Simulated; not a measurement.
# What CaTiO3 (model cell, started as cubic perovskite with Ti in the octahedra) distorts into, part 2 of 3

Which phase does CaTiO3 (model cell, started as cubic perovskite with Ti in the octahedra) fall into along its unstable mode, and how much energy does it gain?

DFT PBEsol, scalar-relativistic, plane waves, PAW; PAW set soft_1.

So far, highest frequency on the path or at a solved wavevector (cm⁻¹): step 2 (phonons on a q mesh) 889. Also lowest frequency on the path (cm⁻¹): step 2 -208.

### 4. The mode frozen in, largest atomic shift 0.45 Å

The atoms are moved along the unstable eigenvector, the largest shift by 0.45 Å, with the cell fixed.

The input, input.yaml:

```yaml
crystal:
  lattice:
    - [3.8414739575, 3.8414739575, 0.0]
    - [3.8414739575, 0.0, 3.8414739575]
    - [3.8414739575, 0.0, -3.8414739575]
  atoms:
    - { symbol: Ca, position: [0.0, 0.5, 0.5] }
    - { symbol: Ca, position: [0.0, 0.0, 0.0] }
    - { symbol: Ti, position: [0.5, 0.25, 0.75] }
    - { symbol: Ti, position: [0.5, 0.75, 0.25] }
    - { symbol: O, position: [0.5828322813, 0.4171677187, 0.4171677187] }
    - { symbol: O, position: [0.4171677187, 0.0828322813, 0.0828322813] }
    - { symbol: O, position: [0.0, 0.5414161407, -0.0414161407] }
    - { symbol: O, position: [0.0, -0.0414161407, 0.5414161407] }
    - { symbol: O, position: [0.5, -0.0414161407, 0.5414161407] }
    - { symbol: O, position: [0.5, 0.5414161407, -0.0414161407] }
kpoints:
  mp_grid: { grid: [8, 8, 8] }
hamiltonian:
  xc: pbesol
  pseudopotentials: { kind: paw, paw: { folder: soft_1 }, xc_functional: pbe }
scf:
  occupations: { method: gaussian, width: 0.02 }
output:
  forces: true
  stress: true
  eigenvalues: true
```

On the command line:

```bash
dft run input.yaml --threads 8 --pin off --max-ram 16384MiB --backend cpu --events-out ev --progress --plain --runs-dir out
```

Numbers of over 12 decimals in the logs are rounded to 6 here.

What it wrote:

```text
[...]
Crystal: 10 atoms, lattice volume = 113.377 Å³
Basis set: ecut = 420 eV, 2229 PW (Γ), exchange–correlation on 80×80×80 points (8 copies of the dense FFT grid, shifted against one another)
Bands: 50, of which v1, the nominal top of the filled ones, is band 40 counted from 1 (39 counted from 0)
Symmetry: 8 space group operations
[...]
k-points: 95 of 512
[...]
k-point 0: bands = [... 36 lower, 8.5852, 8.7118, 8.7875, 8.8343, 11.1299, 11.1740, 11.2816, 12.8907, ... 5 higher]
  k-point 1: bands = [... 36 lower, 8.5116, 8.6040, 8.6856, 8.8395, 11.2630, 11.3228, 11.4203, 12.9715, ... 5 higher]
  k-point 2: bands = [... 36 lower, 8.3049, 8.5917, 8.6503, 8.7234, 11.5940, 11.6738, 11.7460, 13.0409, ... 5 higher]
  k-point 94: bands = [... 36 lower, 7.8940, 7.8940, 8.4103, 8.4103, 12.0771, 12.0771, 12.7463, 12.7463, ... 5 higher]
[key lines of the parts left out:]
SCF converged after 9 iterations
Free energy (F): -11917.322341 eV
Fermi energy:    10.054880 eV
P = ⅓ Tr σ = -3.7994 GPa (-37.994 kbar)
```

The job ended after 6.5 s (8 threads of Intel Xeon at 2.70GHz, shared host; peak memory 0.86 GiB).

Numbers from this step:

```
pressure                         : -3.799 GPa
gap on the k-mesh                : 2.150 eV
energy from the undistorted cell : -49.80 meV/atom
```

The energy, extrapolated to zero smearing, is -49.80 meV/atom against the undistorted cell.

The run ends at a pressure of -3.80 GPa, with forces up to 0.47 eV/Å.

### 5. Energy along the mode, all amplitudes (two of the runs are shown above)

An imaginary frequency means negative curvature, so the energy should fall and then rise again as anharmonic terms take over.

Numbers from this step:

```yaml
depth_at_the_lowest_point_sampled: 49.80 meV/atom
largest_atomic_shift_at_that_point: 0.45 Å
```

Energy from the parent against largest atomic shift:

```
largest atomic shift (Å)  energy from the parent (meV/atom)
                   0.000                                  0
                   0.040                             -0.813
                   0.080                              -3.21
                   0.140                              -9.45
                   0.220                              -21.4
                   0.320                              -37.9
                   0.450                              -49.8
                   0.600                              -23.6
```

Displacement at unit largest shift by atom:

```
atom   x (Å)   y (Å)   z (Å)   size
 Ca1   0.000   0.000   0.000  0.000
 Ca2   0.000   0.000   0.000  0.000
 Ti3   0.000   0.000   0.000  0.000
 Ti4   0.000   0.000   0.000  0.000
  O5  -0.707   0.707   0.000  1.000
  O6   0.707  -0.707   0.000  1.000
  O7   0.000   0.000   0.707  0.707
  O8   0.000   0.000  -0.707  0.707
  O9   0.000   0.000  -0.707  0.707
 O10   0.000   0.000   0.707  0.707
```

The lowest of the steps tried is at 0.45 Å, 49.8 meV/atom below the parent; the bottom of the well need not coincide with a step.

### 6. Relaxation from the frozen mode

Starting from the lowest point found, all atoms and the cell are let go, so that strain and other modes of the same symmetry can join in.

Edit input.yaml of step 4 so:

```diff
@@ -22,3 +22,3 @@
 scf:
-  occupations: { method: gaussian, width: 0.02 }
+  occupations: { method: fixed }
 output:
@@ -27 +27,6 @@
   eigenvalues: true
+relax:
+  adjacent_minimum: "off"
+  f_tol: 0.002
+  max_steps: 120
+  cell: { stress_tol: 0.03 }
```

What it wrote:

```text
[...]
Crystal: 10 atoms, lattice volume = 113.377 Å³
Basis set: ecut = 420 eV, 2229 PW (Γ), exchange–correlation on 80×80×80 points (8 copies of the dense FFT grid, shifted against one another)
Bands: 50, of which v1, the nominal top of the filled ones, is band 40 counted from 1 (39 counted from 0)
Symmetry: 8 space group operations
[...]
k-points: 95 of 512
[...]
SCF iter   1: F=—  HF=-11918.398867 eV  |F-HF|=—  |Δ(HF+E_count)|=         —  Δρ=6.20e-2  dr2=4.36e0  ethr=3.10e-3  ⟨swp⟩=5.3  Hψ=15775  notcnv=0  defer=565
[...]
SCF iter  10: F=-11917.322341 eV  HF=-11917.322341 eV  |F-HF|=1.13e-8  |Δ(HF+E_count)|=   3.75e-8  Δρ=3.86e-6  dr2=1.96e-8  ethr=1.25e-10  ⟨swp⟩=14.6  Hψ=25194  notcnv=0
SCF 1 converged in 10 iterations: F = -11917.322341 eV  dr2 = 1.96e-8
[...]
relax step   1: F+E_penalty+E_count = -11917.32234109 eV  Δ(F+E_penalty+E_count) = +0.000e0 eV  max|allowed force component| = 3.348e-1 eV/Å  Δτ_max = 0.0000 Å  P = -3.799 GPa  Ω = 113.377 Å³  (10 SCF iters, dr2 threshold 1.00e-7 eV, accepted)
Crystal: 10 atoms, lattice volume = 111.040 Å³
Basis set: ecut = 420 eV, 2113 PW (Γ), exchange–correlation on 80×80×80 points (8 copies of the dense FFT grid, shifted against one another)
[...]
iter 1 solved again at ethr=8.72e-5 eV; its pass at ethr=3.10e-3 eV (dr2=6.98e-2 eV) is discarded
[...]
SCF iter   7: F=-11917.399723 eV  HF=-11917.399723 eV  |F-HF|=9.95e-8  |Δ(HF+E_count)|=   4.60e-6  Δρ=1.19e-5  dr2=1.27e-7  ethr=1.25e-9  ⟨swp⟩=14.0  Hψ=25773  notcnv=0
SCF 2 converged in 7 iterations: F = -11917.399723 eV  dr2 = 1.27e-7
relax step   2: F+E_penalty+E_count = -11917.39972286 eV  Δ(F+E_penalty+E_count) = -7.738e-2 eV  max|allowed force component| = 1.894e-1 eV/Å  Δτ_max = 0.0531 Å  P = -0.299 GPa  Ω = 111.040 Å³  energy of the carried Pulay correction = +5.706e-3 eV  (7 SCF iters, dr2 threshold 1.00e-6 eV, accepted)
Crystal: 10 atoms, lattice volume = 110.279 Å³
Basis set: ecut = 420 eV, 2109 PW (Γ), exchange–correlation on 80×80×80 points (8 copies of the dense FFT grid, shifted against one another)
[...]
SCF iter   6: F=-11917.413826 eV  HF=-11917.413826 eV  |F-HF|=3.91e-7  |Δ(HF+E_count)|=   9.84e-7  Δρ=2.87e-5  dr2=6.31e-7  ethr=1.25e-9  ⟨swp⟩=13.0  Hψ=26722  notcnv=0
SCF 3 converged in 6 iterations: F = -11917.413826 eV  dr2 = 6.31e-7
relax step   3: F+E_penalty+E_count = -11917.41382626 eV  Δ(F+E_penalty+E_count) = -1.410e-2 eV  max|allowed force component| = 2.899e-2 eV/Å  Δτ_max = 0.0261 Å  P = +0.900 GPa  Ω = 110.279 Å³  energy of the carried Pulay correction = +7.592e-3 eV  (6 SCF iters, dr2 threshold 1.00e-6 eV, accepted)
[...]
relax step   4: F+E_penalty+E_count = -11917.41459168 eV  Δ(F+E_penalty+E_count) = -7.654e-4 eV  max|allowed force component| = 1.927e-2 eV/Å  Δτ_max = 0.0070 Å  P = +0.116 GPa  Ω = 110.717 Å³  energy of the carried Pulay correction = +6.504e-3 eV  (6 SCF iters, dr2 threshold 1.00e-6 eV, accepted)
[...]
relax step   5: F+E_penalty+E_count = -11917.41465870 eV  Δ(F+E_penalty+E_count) = -6.702e-5 eV  max|allowed force component| = 8.896e-3 eV/Å  Δτ_max = 0.0043 Å  P = -0.034 GPa  Ω = 110.760 Å³  energy of the carried Pulay correction = +6.399e-3 eV  (5 SCF iters, dr2 threshold 1.66e-7 eV, accepted)
[...]
relax step   6: F+E_penalty+E_count = -11917.41472652 eV  Δ(F+E_penalty+E_count) = -6.782e-5 eV  max|allowed force component| = 3.211e-4 eV/Å  Δτ_max = 0.0015 Å  P = +0.000 GPa  Ω = 110.756 Å³  energy of the carried Pulay correction = +6.408e-3 eV  (6 SCF iters, dr2 threshold 1.46e-8 eV, accepted)
[...]
relax step   7: F+E_penalty+E_count = -11917.40896777 eV  Δ(F+E_penalty+E_count) = +5.759e-3 eV  max|allowed force component| = 4.199e-4 eV/Å  Δτ_max = 0.0000 Å  P = -0.096 GPa  Ω = 110.756 Å³  stress off target by 1.23e-1 GPa  SCF on the basis re-selected at this cell (its energy is not comparable with the rows above)  (7 SCF iters)
[...]
relax step   8: F+E_penalty+E_count = -11917.40912887 eV  Δ(F+E_penalty+E_count) = -1.611e-4 eV  max|allowed force component| = 2.743e-4 eV/Å  Δτ_max = 0.0002 Å  P = +0.002 GPa  Ω = 110.699 Å³  energy of the carried Pulay correction = +1.427e-4 eV  (5 SCF iters, dr2 threshold 3.79e-8 eV, accepted)
[...]
SCF iter   5: F=-11917.409001 eV  HF=-11917.409001 eV  |F-HF|=1.09e-11  |Δ(HF+E_count)|=  7.28e-12  Δρ=1.76e-7  dr2=2.62e-11  ethr=1.00e-12  ⟨swp⟩=13.1  Hψ=25146  notcnv=0
SCF 9 converged in 5 iterations: F = -11917.409001 eV  dr2 = 2.62e-11
relax step   9: F+E_penalty+E_count = -11917.40900135 eV  Δ(F+E_penalty+E_count) = +1.275e-4 eV  max|allowed force component| = 2.712e-4 eV/Å  Δτ_max = 0.0000 Å  P = +0.000 GPa  Ω = 110.699 Å³  stress off target by 4.97e-3 GPa  SCF on the basis re-selected at this cell (its energy is not comparable with the rows above)  (5 SCF iters)
[...]
SCF converged after 5 iterations
Free energy (F): -11917.409001 eV
[...]
Internal energy: -11917.409001 eV  (E = F + TS)
E sigma→0 (E₀):  -11917.409001 eV
Fermi energy:    9.182715 eV
[...]
--- Forces (eV/Å), atoms counted from 1 ---
  atom   1  Ca    -0.00014378     0.00014378     0.00000000
  atom   2  Ca     0.00014378    -0.00014378     0.00000000
  atom   3  Ti     0.00000000     0.00000000     0.00000000
  atom   4  Ti    -0.00000000     0.00000000     0.00000000
  atom   5  O      0.00017094    -0.00017094     0.00000000
  atom   6  O     -0.00017094     0.00017094     0.00000000
  atom   7  O      0.00000000    -0.00000000     0.00027124
  atom   8  O      0.00000000     0.00000000    -0.00027124
  atom   9  O     -0.00000000     0.00000000    -0.00027124
  atom  10  O      0.00000000    -0.00000000     0.00027124
  max |Σ_I F_I| component: 2.17e-19 eV/Å
--- Stress (GPa, compression-positive) ---
       -0.001690      -0.003275      -0.000000
       -0.003275      -0.001690       0.000000
       -0.000000       0.000000       0.004523
  P = ⅓ Tr σ = 0.0004 GPa (0.004 kbar)
--- Band table (eV; the first three rows and the last of 95) ---
  k-point 0: bands = [... 36 lower, 8.8570, 8.9524, 9.0491, 9.1047, 11.4394, 11.5320, 11.6758, 13.2236, ... 6 higher]
  k-point 1: bands = [... 36 lower, 8.7873, 8.9188, 8.9655, 9.0101, 11.5683, 11.6854, 11.8110, 13.3091, ... 6 higher]
  k-point 2: bands = [... 36 lower, 8.6477, 8.8591, 8.8827, 8.9559, 11.8982, 12.0441, 12.1304, 13.3975, ... 6 higher]
  k-point 94: bands = [... 36 lower, 8.2072, 8.2072, 8.7064, 8.7064, 12.4723, 12.4723, 13.0429, 13.0429, ... 6 higher]
--- Relaxed structure (7 steps of the walk, 7 accepted, 2 SCFs on fresh bases) ---
  F+E_penalty+E_count = -11917.40900135 eV   max|allowed force component| = 2.712e-4 eV/Å   (the final SCF, on the basis selected at the relaxed cell)
  cell:  # Å, volume = 110.6989 Å³
    - [3.821456, 3.821456, 0.0]
    - [3.823974, -0.00251838, 3.785156]
    - [3.823974, -0.00251838, -3.785156]
  atoms:
    - { symbol: Ca, position: [-0.013085, 0.513085, 0.513085] }
    - { symbol: Ca, position: [0.013085, -0.013085, -0.013085] }
    - { symbol: Ti, position: [0.5, 0.25, 0.75] }
    - { symbol: Ti, position: [0.5, 0.75, 0.25] }
    - { symbol: O, position: [0.586595, 0.413405, 0.413405] }
    - { symbol: O, position: [0.413405, 0.086595, 0.086595] }
    - { symbol: O, position: [-3.7947076036992655e-19, 0.547165, -0.047165] }
    - { symbol: O, position: [-3.7947076036992655e-19, -0.047165, 0.547165] }
    - { symbol: O, position: [0.500000, -0.047165, 0.547165] }
    - { symbol: O, position: [0.500000, 0.547165, -0.047165] }
```

The job ended after 58 s (8 threads; peak memory 0.92 GiB).

Step by step:

```
step  energy less that of the first step (eV)  largest force component (eV/Å)  pressure (GPa)  volume (Å³)
   1                                   0.0000                          0.3348           -3.80       113.38
   2                                  -0.0774                          0.1894           -0.30       111.04
   3                                  -0.0915                          0.0290            0.90       110.28
   4                                  -0.0923                          0.0193            0.12       110.72
   5                                  -0.0923                          0.0089           -0.03       110.76
   6                                  -0.0924                          0.0003            0.00       110.76
  7*                                  -0.0866                          0.0004           -0.10       110.76
   8                                  -0.0868                          0.0003            0.00       110.70
  9*                                  -0.0867                          0.0003            0.00       110.70
```

Relaxation steps marked * repeat the geometry before them on a plane-wave basis chosen anew for their cell, so energy and pressure can jump there.

The run keeps the 8 symmetry operations that it works with, so distortions that break them were not tested.

```
conventional cell, symmetrised  before  after  change
                         a (Å)   5.433  5.404  -0.5 %
                         b (Å)   7.683  7.570  -1.5 %
                         c (Å)   5.433  5.411  -0.4 %
              volume (Å³/atom)   11.34  11.07  -2.4 %
```

The atoms that moved most (Å, as changes of fractional coordinates times the final cell):

```
atom      dx      dy      dz  length
 Ca1   0.050  -0.050   0.000   0.071
 Ca2  -0.050   0.050   0.000   0.071
 O10   0.000   0.000   0.044   0.044
  O8   0.000   0.000  -0.044   0.044
  O9   0.000   0.000  -0.044   0.044
  O7   0.000   0.000   0.044   0.044
  O6   0.014  -0.014   0.000   0.020
  O5  -0.014   0.014   0.000   0.020
```

This step gave:

* pressure: 3.81e-4 GPa
* gap on the k-mesh: 2.257 eV
* volume per atom: 11.07 Å³

The distorted start has space group Imma; the relaxation ends in Imma.

### 7. The new phase in its own primitive cell

The relaxed structure is symmetrised, reduced to its primitive cell and relaxed tightly, as its phonons need.

input.yaml, the sections that differ from step 6:

```yaml
crystal:
  lattice:
    - [-2.7021771031, 3.7851562153, 2.7057386274]
    - [2.7021771031, -3.7851562153, 2.7057386274]
    - [2.7021771031, 3.7851562153, -2.7057386274]
  atoms:
    - { symbol: Ca, position: [0.26308494, 0.01308494, 0.25] }
    - { symbol: Ca, position: [0.73691506, 0.98691506, 0.75] }
    - { symbol: Ti, position: [0.5, 0.5, 0.0] }
    - { symbol: Ti, position: [0.0, 0.5, 0.5] }
    - { symbol: O, position: [0.163404798, 0.413404798, 0.75] }
    - { symbol: O, position: [0.836595202, 0.586595202, 0.25] }
    - { symbol: O, position: [0.7028351398, 0.0, 0.2028351398] }
    - { symbol: O, position: [0.2971648602, 0.0, 0.7971648602] }
    - { symbol: O, position: [0.2971648602, 0.5, 0.2971648602] }
    - { symbol: O, position: [0.7028351398, 0.5, 0.7028351398] }
relax:
  adjacent_minimum: "off"
  f_tol: 0.001
  max_steps: 60
  cell: { stress_tol: 0.01 }
# kpoints, hamiltonian, scf, output: as in step 6
```

What it wrote:

```text
[...]
Crystal: 10 atoms, lattice volume = 110.699 Å³
Basis set: ecut = 420 eV, 2117 PW (Γ), exchange–correlation on 72×72×72 points (8 copies of the dense FFT grid, shifted against one another)
Bands: 50, of which v1, the nominal top of the filled ones, is band 40 counted from 1 (39 counted from 0)
Symmetry: 8 space group operations
[...]
k-points: 95 of 512
[...]
- { symbol: Ti, position: [0.500000, 0.500000, 0.0] }
    - { symbol: Ti, position: [0.0, 0.5, 0.5] }
    - { symbol: O, position: [0.163405, 0.413404798, 0.75] }
    - { symbol: O, position: [0.836595202, 0.586595, 0.250000] }
    - { symbol: O, position: [0.702835, -5.551115123125783e-17, 0.2028351398] }
    - { symbol: O, position: [0.297165, 5.551115123125783e-17, 0.7971648602] }
    - { symbol: O, position: [0.297165, 0.500000, 0.2971648602] }
    - { symbol: O, position: [0.702835, 0.5, 0.702835] }
[key lines of the parts left out:]
SCF converged after 6 iterations
Free energy (F): -11917.409001 eV
Fermi energy:    9.182715 eV
P = ⅓ Tr σ = 0.0004 GPa (0.004 kbar)
```

It took 15 s on 8 threads; peak memory 0.87 GiB.

Little changed from the start: no atom moved by 0.005 Å and no cell edge by 0.1 %.

Numbers from this step:

```
pressure           : 3.75e-4 GPa
direct gap on mesh : 2.332 eV
```

The largest force component left is 0.27 meV/Å and the pressure is 0.000 GPa, within the tolerances set. The cell now holds 11.07 Å³/atom.

(Continued in part 3 of 3.)

[Logs are printed without paths, hosts, clocks, repeated set-up lines and the standing remarks that a program may print on its own settings, such as how far it seeks lower states.]

[Hosts, paths, dates, database ids (printed as entryN), source tags and the programs' standing remarks are cut or masked in the printed files.]
